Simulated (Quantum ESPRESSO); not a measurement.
Computed results, one entry a study.

```json
{"subject": "Work function and surface energy of Zr(0001) against thickness", "lattice_ang": [[3.23, 0.0, 0.0], [1.615, 2.7973, 0.0], [0.0, 0.0, 33.0089]], "atoms": [["Zr", 0.6667, 0.6667, 0.2272], ["Zr", 0.0, 0.0, 0.3052], ["Zr", 0.6667, 0.6667, 0.3831], ["Zr", 0.0, 0.0, 0.461], ["Zr", 0.6667, 0.6667, 0.539], ["Zr", 0.0, 0.0, 0.6169], ["Zr", 0.6667, 0.6667, 0.6948], ["Zr", 0.0, 0.0, 0.7728]], "method": "plane-wave DFT, PBE, GBRV ultrasoft pseudopotentials (and 1 further level or step)", "program": "Quantum ESPRESSO 7.5", "settings_of_one_run": "cutoff 40 Ry, smearing, Marzari-Vanderbilt smearing, smearing width 0.02 Ry, SCF threshold 1.00e-7, metal on, maxstep 100, builder hcp0001, a 3.23, (2, 4, 6, 8) layers, vacuum 7.5, k 12, k2 12, c 5.14539, gbrv-pbe-1.5 potentials, 12×12×1 k-mesh, assume isolated esm, esm bc bc1", "cost": "2 runs, 16 min in all on 4 MPI ranks of Arm Neoverse V2, shared host (the runs of this entry)", "notes": "The slabs are cut from the bulk at the tabulated lattice constant and not relaxed; the surface energy comes from a straight line through the energies of all but the thinnest slab.", "results": {"work_function_of_the_thickest_slab_pbe_gbrv_ultrasoft": "4.18 eV", "unrelaxed_surface_energy_pbe_gbrv_ultrasoft": "1.71 J/m²", "work_function_of_the_thickest_slab_lda_gbrv_ultrasoft": "4.39 eV", "unrelaxed_surface_energy_lda_gbrv_ultrasoft": "1.97 J/m²"}}
```

[Logs are printed without paths, hosts, clocks, repeated set-up lines and the standing remarks that a program may print on its own settings, such as how far it seeks lower states.]

[Hosts, paths, dates, database ids (printed as entryN), source tags and the programs' standing remarks are cut or masked in the printed files.]

[Maps of the electrostatic potential energy from the unnamed code leave out the sawtooth potential of an applied field or a dipole correction, so their vacuum need not be flat; planar profiles and work functions include it.]
